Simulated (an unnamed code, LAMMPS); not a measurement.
# What went wrong? Ga2O3 with crystalline order left by the classical run (95 atoms)

Program: the unnamed code. The cell: 38 Ga and 57 O.

File input.yaml:

```yaml
crystal:
  lattice:
    - [10.07704, 0.0, 0.0]
    - [0.0, 10.07704, 0.0]
    - [0.0, 0.0, 10.07704]
  atoms:
    - { symbol: Ga, position: [0.2301, 0.85013, 0.32394] }
    - { symbol: Ga, position: [0.09649, 0.33002, 0.91268] }
    - { symbol: Ga, position: [0.7654, 0.59838, 0.44118] }
    - { symbol: Ga, position: [0.3599, 0.60255, 0.1907] }
    - { symbol: Ga, position: [0.84792, 0.59915, 0.80346] }
    - { symbol: Ga, position: [0.29975, 0.30662, 0.68074] }
    - { symbol: Ga, position: [0.86592, 0.85331, 0.26846] }
    - { symbol: Ga, position: [0.59069, 0.38353, 0.26614] }
    - { symbol: Ga, position: [0.69438, 0.6458, 0.1108] }
    - { symbol: Ga, position: [0.1421, 0.58052, 0.77515] }
    - { symbol: Ga, position: [0.46828, 0.92239, 0.14862] }
    - { symbol: Ga, position: [0.28508, 0.03636, 0.87912] }
    - { symbol: Ga, position: [0.11671, 0.0828, 0.58864] }
    - { symbol: Ga, position: [0.56214, 0.21119, 0.94752] }
    - { symbol: Ga, position: [0.61831, 0.74103, 0.70359] }
    - { symbol: Ga, position: [0.90885, 0.35149, 0.33916] }
    - { symbol: Ga, position: [0.86063, 0.12919, 0.78758] }
    - { symbol: Ga, position: [0.41851, 0.56108, 0.49701] }
    [... 71 atom lines left out ...]
    - { symbol: O, position: [0.58274, 0.0056, 0.29956] }
    - { symbol: O, position: [0.0459, 0.95882, 0.1737] }
    - { symbol: O, position: [0.27622, 0.87817, 0.98622] }
    - { symbol: O, position: [0.59222, 0.81112, 0.04398] }
    - { symbol: O, position: [0.45879, 0.24867, 0.28346] }
    - { symbol: O, position: [0.02718, 0.44884, 0.04965] }
kpoints:
  mp_grid: { grid: [1, 1, 1] }
hamiltonian:
  xc: pbe
scf:
  occupations: { method: tetrahedron }
  eigensolver: { kind: { support_functions: { accuracy: low } } }
  max_iter: 60
output:
  forces: true
```

Run with:

```
dft run input.yaml --threads 4 --pin off --max-ram 8192MiB --backend cpu --events-out ev --progress --plain --runs-dir out
```

The program printed:

```text
Error: scf.eigensolver.kind.support_functions with scf.occupations.method: tetrahedron|tetrahedron_uncorrected — tetrahedra are not implemented on support functions; set another scf.occupations.method, or use scf.eigensolver.kind: auto
```

The job ended after 0.04 s (4 threads of AMD EPYC 7B13 (Zen 3), shared host; peak memory 0.044 GiB).

Q: Name the fault and the fix.

Tetrahedra on support functions: support_functions.accuracy = "low" and scf.occupations.method = "tetrahedron".

The fix is to go back to the occupations of the reference.

The program refused it before any cycle.

[Logs are printed without paths, hosts, clocks, repeated set-up lines and the standing remarks that a program may print on its own settings, such as how far it seeks lower states.]

[Hosts, paths, dates, database ids (printed as entryN), source tags and the programs' standing remarks are cut or masked in the printed files.]
